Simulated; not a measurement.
## Which site? a vacancy of Zr in fluorite-type ZrO2, displaced supercell (96 atoms)

At which site of fluorite-type ZrO2, displaced supercell (96 atoms) does a vacancy of Zr cost least, and what about the site decides it?

Program: an electronic-structure code. Level of theory: Kohn-Sham DFT, PBE, PAW (set soft_2), plane waves. Results are calculated unless marked as measured.

## Step 1: Starting point

The cell holds 96 atoms: 32 Zr and 64 O. Cell: a = 10.140 Å, b = 10.140 Å, c = 10.140 Å, α = 90.0°, β = 90.0°, γ = 90.0°. It derives from ZrO2 (fluorite-type), repeated 2×2×2. Fluorite-type ZrO2 (a = 5.07 Å), 2 x 2 x 2 conventional cells; every coordinate displaced by a Gaussian of 0.09 Å.

Limits known from the start: The Brillouin zone is sampled at Γ only, in a cell whose shortest periodic width is 10 Å.

## Step 2: Single point at the start

A single point comes first, to see the forces before anything moves.

input.yaml reads:

```yaml
crystal:
  lattice:
    - [10.14, 0.0, 0.0]
    - [0.0, 10.14, 0.0]
    - [0.0, 0.0, 10.14]
  atoms:
    - { symbol: Zr, position: [0.00059, 0.01395, 0.99589] }
    - { symbol: O, position: [0.11737, 0.11526, 0.12058] }
    - { symbol: O, position: [0.37827, 0.36956, 0.36698] }
    - { symbol: Zr, position: [0.02686, 0.24258, 0.24635] }
    - { symbol: O, position: [0.13801, 0.37394, 0.36507] }
    - { symbol: O, position: [0.38019, 0.12337, 0.13419] }
    - { symbol: Zr, position: [0.25361, 0.99122, 0.26076] }
    - { symbol: O, position: [0.37991, 0.13854, 0.3686] }
    - { symbol: O, position: [0.12199, 0.38044, 0.11884] }
    - { symbol: Zr, position: [0.24379, 0.24771, 0.99158] }
    - { symbol: O, position: [0.38138, 0.36922, 0.13493] }
    - { symbol: O, position: [0.11426, 0.11781, 0.37172] }
    - { symbol: Zr, position: [0.00988, 0.00687, 0.5077] }
    - { symbol: O, position: [0.11869, 0.1268, 0.63302] }
    - { symbol: O, position: [0.36417, 0.35828, 0.87164] }
    - { symbol: Zr, position: [0.99058, 0.24106, 0.74115] }
    - { symbol: O, position: [0.13089, 0.37823, 0.86558] }
    - { symbol: O, position: [0.37884, 0.12023, 0.60801] }
    - { symbol: Zr, position: [0.25532, 0.98746, 0.74612] }
    - { symbol: O, position: [0.35047, 0.12629, 0.86297] }
    - { symbol: O, position: [0.1324, 0.37438, 0.61792] }
    - { symbol: Zr, position: [0.25582, 0.26288, 0.48474] }
    - { symbol: O, position: [0.36758, 0.38719, 0.62255] }
    - { symbol: O, position: [0.10909, 0.11573, 0.86756] }
    - { symbol: Zr, position: [0.00379, 0.49818, 0.00805] }
    - { symbol: O, position: [0.12349, 0.59089, 0.12067] }
    - { symbol: O, position: [0.36456, 0.87482, 0.37159] }
    - { symbol: Zr, position: [0.00305, 0.74683, 0.24302] }
    - { symbol: O, position: [0.11131, 0.88508, 0.38157] }
    - { symbol: O, position: [0.39165, 0.62494, 0.11681] }
    - { symbol: Zr, position: [0.25429, 0.50377, 0.24324] }
    - { symbol: O, position: [0.38208, 0.6157, 0.36259] }
    - { symbol: O, position: [0.12713, 0.86492, 0.13754] }
    - { symbol: Zr, position: [0.24326, 0.75695, 0.01293] }
    - { symbol: O, position: [0.35838, 0.87829, 0.12438] }
    - { symbol: O, position: [0.12355, 0.62185, 0.37736] }
    - { symbol: Zr, position: [0.99885, 0.50165, 0.50396] }
    - { symbol: O, position: [0.12674, 0.61266, 0.6132] }
    - { symbol: O, position: [0.35502, 0.88526, 0.88495] }
    - { symbol: Zr, position: [0.0056, 0.75927, 0.74474] }
    - { symbol: O, position: [0.11438, 0.88059, 0.86643] }
    - { symbol: O, position: [0.35676, 0.63302, 0.60922] }
    - { symbol: Zr, position: [0.24689, 0.49681, 0.75063] }
    - { symbol: O, position: [0.36731, 0.62195, 0.87814] }
    - { symbol: O, position: [0.12535, 0.88647, 0.62495] }
    - { symbol: Zr, position: [0.24889, 0.74137, 0.50254] }
    - { symbol: O, position: [0.38034, 0.86351, 0.64482] }
    - { symbol: O, position: [0.12362, 0.62636, 0.88316] }
    - { symbol: Zr, position: [0.52014, 0.00996, 0.01344] }
    - { symbol: O, position: [0.62416, 0.12731, 0.11566] }
    - { symbol: O, position: [0.86678, 0.37734, 0.38256] }
    - { symbol: Zr, position: [0.48624, 0.2426, 0.24611] }
    - { symbol: O, position: [0.62655, 0.3656, 0.36452] }
    - { symbol: O, position: [0.87972, 0.13398, 0.12344] }
    - { symbol: Zr, position: [0.74706, 0.00547, 0.24257] }
    - { symbol: O, position: [0.87029, 0.11768, 0.37112] }
    - { symbol: O, position: [0.62209, 0.37634, 0.13944] }
    - { symbol: Zr, position: [0.76059, 0.25013, 0.00501] }
    - { symbol: O, position: [0.88216, 0.3655, 0.12367] }
    - { symbol: O, position: [0.62143, 0.12918, 0.38478] }
    - { symbol: Zr, position: [0.51097, 0.00791, 0.49567] }
    - { symbol: O, position: [0.61701, 0.12663, 0.62592] }
    - { symbol: O, position: [0.87004, 0.38379, 0.88362] }
    - { symbol: Zr, position: [0.49785, 0.24885, 0.72954] }
    - { symbol: O, position: [0.62762, 0.37434, 0.87164] }
    - { symbol: O, position: [0.86953, 0.11041, 0.62934] }
    - { symbol: Zr, position: [0.74132, 0.99864, 0.76568] }
    - { symbol: O, position: [0.90138, 0.13235, 0.87361] }
    - { symbol: O, position: [0.63552, 0.37469, 0.6239] }
    - { symbol: Zr, position: [0.78413, 0.25749, 0.50004] }
    - { symbol: O, position: [0.87871, 0.36817, 0.61708] }
    - { symbol: O, position: [0.64152, 0.12313, 0.88719] }
    - { symbol: Zr, position: [0.49532, 0.49734, 0.98715] }
    - { symbol: O, position: [0.62669, 0.61068, 0.13334] }
    - { symbol: O, position: [0.86876, 0.88436, 0.36136] }
    - { symbol: Zr, position: [0.49924, 0.73622, 0.25057] }
    - { symbol: O, position: [0.60647, 0.85486, 0.3731] }
    - { symbol: O, position: [0.87752, 0.63522, 0.12516] }
    [... 12 atom lines left out ...]
    - { symbol: Zr, position: [0.7509, 0.48468, 0.75272] }
    - { symbol: O, position: [0.86143, 0.62467, 0.89247] }
    - { symbol: O, position: [0.63615, 0.86302, 0.60768] }
    - { symbol: Zr, position: [0.75098, 0.74208, 0.48945] }
    - { symbol: O, position: [0.88057, 0.86903, 0.62233] }
    - { symbol: O, position: [0.62333, 0.63253, 0.87765] }
kpoints:
  mp_grid: { grid: [1, 1, 1] }
hamiltonian:
  xc: pbe
scf:
  occupations: { method: fixed }
output:
  forces: true
```

On the command line:

```
$ dft run input.yaml --threads 4 --pin off --max-ram 8192MiB --backend cpu --events-out ev --progress --plain --runs-dir out
```

Numbers of over 12 decimals in the logs are rounded to 6 here.

Log:

```text
Engine: dft, x86_64-unknown-linux-gnu
Pseudopotentials: kind: paw
Pseudopotential: Zr, paw, valence charge 12, recommended cutoff 420 eV (normal), Zr.paw
Pseudopotential: O, paw, valence charge 6, recommended cutoff 420 eV (normal), O.paw
[... 5 lines on functional and potentials left out ...]
Crystal: 96 atoms, lattice volume = 1042.591 Å³
Basis set: ecut = 420 eV, 20341 PW (Γ), exchange–correlation on 144×144×144 points (8 copies of the dense FFT grid, shifted against one another)
Bands: 480, of which v1, the nominal top of the filled ones, is band 384 counted from 1 (383 counted from 0)
Symmetry: 1 space group operations
Space group: P1 (ITA 1), of the structure as read, at distance tolerance 1.0e-4 Å
k-points: 1
[... 5 lines on functional and potentials left out ...]
Initial density: superposition of atomic densities (neutral atoms: chi_scale 0, normalization atom), corrected by the library's trained network
Initial wavefunctions: pseudopotential atomic-orbital guess
Functional: x = pbe(κ = 0.804, μ = 0.219515), c = pbe(β = 0.066725)
SCF iter   1: F=—  HF=-170342.915134 eV  |F-HF|=—  |Δ(HF+E_count)|=         —  Δρ=5.23e-3  dr2=3.19e-1  ethr=1.77e-3  ⟨swp⟩=4.0  Hψ=1461  notcnv=0  defer=93
preconditioner: auto → Resta (q_TF=auto, 2.593 Å⁻¹)  ε∞=4.3  [insulator: Δε(μ)=2.749 eV  Ē_g=16.718 eV  n_scr=304 (ndim 8)  ℏωp=30.5 eV  f_vac=0.021  ε∞_Penn≈4.3]
SCF iter   2: F=—  HF=-170342.851972 eV  |F-HF|=—  |Δ(HF+E_count)|=   6.32e-2  Δρ=2.26e-3  dr2=3.39e-2  ethr=4.16e-5  ⟨swp⟩=2.0  Hψ=724  notcnv=0  defer=94
SCF iter   3: F=—  HF=-170342.851133 eV  |F-HF|=—  |Δ(HF+E_count)|=   8.39e-4  Δρ=1.04e-3  dr2=8.46e-3  ethr=4.42e-6  ⟨swp⟩=2.0  Hψ=605  notcnv=0  defer=94
SCF iter   4: F=—  HF=-170342.852869 eV  |F-HF|=—  |Δ(HF+E_count)|=   1.74e-3  Δρ=5.07e-4  dr2=2.35e-3  ethr=1.10e-6  ⟨swp⟩=2.0  Hψ=587  notcnv=0  defer=94
SCF iter   5: F=—  HF=-170342.853030 eV  |F-HF|=—  |Δ(HF+E_count)|=   1.61e-4  Δρ=1.36e-4  dr2=2.01e-4  ethr=3.05e-7  ⟨swp⟩=2.0  Hψ=588  notcnv=0  defer=94
SCF iter   6: F=—  HF=-170342.853068 eV  |F-HF|=—  |Δ(HF+E_count)|=   3.82e-5  Δρ=3.85e-5  dr2=1.68e-5  ethr=2.62e-8  ⟨swp⟩=2.0  Hψ=604  notcnv=0  defer=92
SCF iter   7: F=—  HF=-170342.855722 eV  |F-HF|=—  |Δ(HF+E_count)|=   2.65e-3  Δρ=2.90e-5  dr2=7.75e-6  ethr=2.19e-9  ⟨swp⟩=2.0  Hψ=829  notcnv=0  defer=92
SCF iter   8: F=—  HF=-170342.855723 eV  |F-HF|=—  |Δ(HF+E_count)|=   4.68e-7  Δρ=6.31e-6  dr2=3.32e-7  ethr=1.01e-9  ⟨swp⟩=2.0  Hψ=646  notcnv=0  defer=92
SCF iter   9: F=—  HF=-170342.855723 eV  |F-HF|=—  |Δ(HF+E_count)|=   5.52e-7  Δρ=3.39e-6  dr2=1.04e-7  ethr=1.30e-11  ⟨swp⟩=4.0  Hψ=1444  notcnv=0
SCF iter  10: F=-170342.855723 eV  HF=-170342.855723 eV  |F-HF|=2.24e-9  |Δ(HF+E_count)|=   6.66e-9  Δρ=1.32e-6  dr2=1.49e-8  ethr=1.30e-11  ⟨swp⟩=4.0  Hψ=1142  notcnv=0
SCF 1 converged in 10 iterations: F = -170342.855723 eV  dr2 = 1.49e-8
  greatest PAW one-centre occupation: 0.995 electrons in one spin orbital (limit 2), on the Zr atom at site 69 (counted from 0), in its partial waves of l = 0
SCF converged after 10 iterations
Free energy (F): -170342.855723 eV
Harris-Foulkes:  -170342.855723 eV  (|F-HF|=2.24e-9)
Internal energy: -170342.855723 eV  (E = F + TS)
E sigma→0 (E₀):  -170342.855723 eV
Fermi energy:    12.851524 eV
--- Per-component energies (eV) ---
  E_band       = -1801.751628
  E_kinetic    = 22136.490787
  E_local      = -37204.863619  (includes V_loc(G=0)·N_el)
  E_nonlocal   = 5493.666024
  E_hartree    = 12438.815368
  E_xc         = -10011.537742
  E_vxc        = -12289.764644  (∫ρ·V_xc dr)
  E_paw        = -104617.913566  (= ΣΔE_a)
  E_vpaw       = -4815.065602  (= ΣTr[D̂ρ^β])
  E_aug_tail   = 0.160137  (compensation charges beyond the density's cutoff)
  E_ewald      = -58577.673112
  E_smearing   = -0.000000  (= −TS)
  E_closure    = 0.000000  (closes the sum)
  Σ components = -170342.855723   (vs F -170342.855723, Δ=0.00e0)
--- Forces (eV/Å), atoms counted from 1 ---
  atom   1  Zr    -0.41497850    -2.80285418     0.61039309
  atom   2  O      2.04484152     0.76785502     0.37079019
  atom   3  O     -0.12814473     1.19044244     1.86635932
  atom   4  Zr    -3.47486403     1.26734270    -0.64433015
  atom   5  O     -0.93391481    -0.41608856    -0.47051960
  atom   6  O     -1.42876497    -1.19546838    -2.38411178
  atom   7  Zr    -0.15451885    -0.34710087    -0.52257627
  atom   8  O     -2.40308031    -2.89323481     1.52952818
  atom   9  O      1.45284882    -3.93727577     0.35801192
  atom  10  Zr     0.24337659    -0.58667163    -0.83136070
  atom  11  O     -2.15633523     1.27910880    -2.62213056
  atom  12  O      2.19935956     1.69110622     0.55229513
  atom  13  Zr    -2.21134720    -1.61442408    -0.51181286
  atom  14  O      0.48785717     0.56605876    -1.41292229
[...]
atom  95  O      0.47610025    -0.52238142    -0.31220827
  atom  96  O     -1.43273830    -1.58996780    -0.98270603
  max |Σ_I F_I| component: 2.82e-5 eV/Å
```

Elapsed: 17 s, on 4 threads of Intel Xeon Platinum 8175M at 2.50GHz (Skylake/Cascade Lake), shared host; peak memory 1.6 GiB.

The r.m.s. force at the start is 1.6 eV/Å.

## Step 3: Relaxation

With the cell held, the atoms are moved downhill towards a nearby minimum.

input.yaml reads:

```yaml
crystal:
  lattice:
    - [10.14, 0.0, 0.0]
    - [0.0, 10.14, 0.0]
    - [0.0, 0.0, 10.14]
  atoms:
    [... the 96 atom lines of step 2 ...]
kpoints:
  mp_grid: { grid: [1, 1, 1] }
hamiltonian:
  xc: pbe
scf:
  occupations: { method: fixed }
output:
  forces: true
relax:
  f_tol: 0.05
  max_steps: 120
```

Log:

```text
[...]
Crystal: 96 atoms, lattice volume = 1042.591 Å³
Basis set: ecut = 420 eV, 20341 PW (Γ), exchange–correlation on 144×144×144 points (8 copies of the dense FFT grid, shifted against one another)
Bands: 480, of which v1, the nominal top of the filled ones, is band 384 counted from 1 (383 counted from 0)
Symmetry: 1 space group operations
[...]
k-points: 1
[...]
SCF iter   1: F=—  HF=-170342.915134 eV  |F-HF|=—  |Δ(HF+E_count)|=         —  Δρ=5.23e-3  dr2=3.19e-1  ethr=1.77e-3  ⟨swp⟩=4.0  Hψ=1461  notcnv=0  defer=93
[...]
SCF iter   6: F=-170342.855718 eV  HF=-170342.855708 eV  |F-HF|=9.87e-6  |Δ(HF+E_count)|=   6.69e-5  Δρ=3.87e-5  dr2=1.68e-5  ethr=8.14e-9  ⟨swp⟩=2.0  Hψ=1472  notcnv=0
SCF 1 converged in 6 iterations: F = -170342.855718 eV  dr2 = 1.68e-5
[...]
relax step   1: F+E_penalty+E_count = -170342.85571810 eV  Δ(F+E_penalty+E_count) = +0.000e0 eV  max|allowed force component| = 5.672e0 eV/Å  Δτ_max = 0.0000 Å  (6 SCF iters, dr2 threshold 6.25e-5 eV, accepted)
[...]
relax step   2: F+E_penalty+E_count = -170356.04963060 eV  Δ(F+E_penalty+E_count) = -1.319e1 eV  max|allowed force component| = 1.663e0 eV/Å  Δτ_max = 0.1948 Å  (7 SCF iters, dr2 threshold 1.00e-4 eV, accepted)
[...]
relax step   3: F+E_penalty+E_count = -170360.27457337 eV  Δ(F+E_penalty+E_count) = -4.225e0 eV  max|allowed force component| = 3.843e-1 eV/Å  Δτ_max = 0.2000 Å  (7 SCF iters, dr2 threshold 1.00e-4 eV, accepted)
relax step   4: F+E_penalty+E_count = -170361.63865139 eV  Δ(F+E_penalty+E_count) = -1.364e0 eV  max|allowed force component| = 1.628e-1 eV/Å  Δτ_max = 0.2000 Å  (8 SCF iters, dr2 threshold 9.23e-6 eV, accepted)
relax step   5: F+E_penalty+E_count = -170361.98006292 eV  Δ(F+E_penalty+E_count) = -3.414e-1 eV  max|allowed force component| = 1.831e-2 eV/Å  Δτ_max = 0.1794 Å  (10 SCF iters, accepted)
relax step   6: F+E_penalty+E_count = -170361.64643046 eV  Δ(F+E_penalty+E_count) = +3.336e-1 eV  max|allowed force component| = 4.492e-1 eV/Å  Δτ_max = 0.0954 Å  (9 SCF iters, rejected (line search))
[...]
relax step   7: F+E_penalty+E_count = -170361.98867564 eV  Δ(F+E_penalty+E_count) = -8.613e-3 eV  max|allowed force component| = 4.901e-2 eV/Å  Δτ_max = 0.0190 Å  (9 SCF iters, accepted)
SCF converged after 9 iterations
Free energy (F): -170361.988676 eV
[...]
Internal energy: -170361.988676 eV  (E = F + TS)
E sigma→0 (E₀):  -170361.988676 eV
Fermi energy:    11.880179 eV
[...]
--- Forces (eV/Å), atoms counted from 1 ---
  atom   1  Zr     0.00039992     0.00181827     0.00753488
  atom   2  O     -0.01049870    -0.00963896    -0.01225554
  atom   3  O      0.02237759     0.02612414    -0.00393236
  atom   4  Zr    -0.00214111     0.00223033     0.00257080
  atom   5  O     -0.00966666     0.00624574    -0.00421718
  atom   6  O      0.03009547    -0.03591984    -0.00089931
  atom   7  Zr     0.00823336    -0.00614789     0.00511918
  atom   8  O      0.00293740    -0.01656683     0.00820551
  atom   9  O     -0.02753514     0.02547736     0.00275022
  atom  10  Zr    -0.00246477     0.01183411    -0.01111953
  atom  11  O     -0.00030601     0.00816027    -0.00626824
  atom  12  O     -0.04250283    -0.04900826     0.00454647
  atom  13  Zr     0.00084440    -0.00589404    -0.02015694
  atom  14  O      0.00277738    -0.02746648    -0.00038793
[...]
atom  95  O     -0.00396683     0.03569438     0.01685289
  atom  96  O     -0.02532413    -0.02826701    -0.00108857
  max |Σ_I F_I| component: 1.86e-4 eV/Å
--- Relaxed structure (7 steps of the walk, 6 accepted, 0 SCFs on fresh bases) ---
  F+E_penalty+E_count = -170361.98867564 eV   max|allowed force component| = 4.901e-2 eV/Å
  atoms:
    - { symbol: Zr, position: [7.253123336197231e-5, -0.00191693, 0.998348] }
    - { symbol: O, position: [0.123563, 0.121920, 0.145924] }
    - { symbol: O, position: [0.374050, 0.372651, 0.395923] }
    - { symbol: Zr, position: [3.2016515826714906e-5, 0.248090, 0.248429] }
[...]
- { symbol: O, position: [0.626372, 0.623324, 0.895778] }
```

Run time: 95 s. Hardware: 4 threads; peak memory 1.6 GiB; 5.7 min of CPU time.

The relaxation converged after 7 steps, 19.1 eV below its start, with a largest force component of 0.049 eV/Å.

[end of part 1 of 2]

[Logs are printed without paths, hosts, clocks, repeated set-up lines and the standing remarks that a program may print on its own settings, such as how far it seeks lower states.]

[Hosts, paths, dates, database ids (printed as entryN), source tags and the programs' standing remarks are cut or masked in the printed files.]
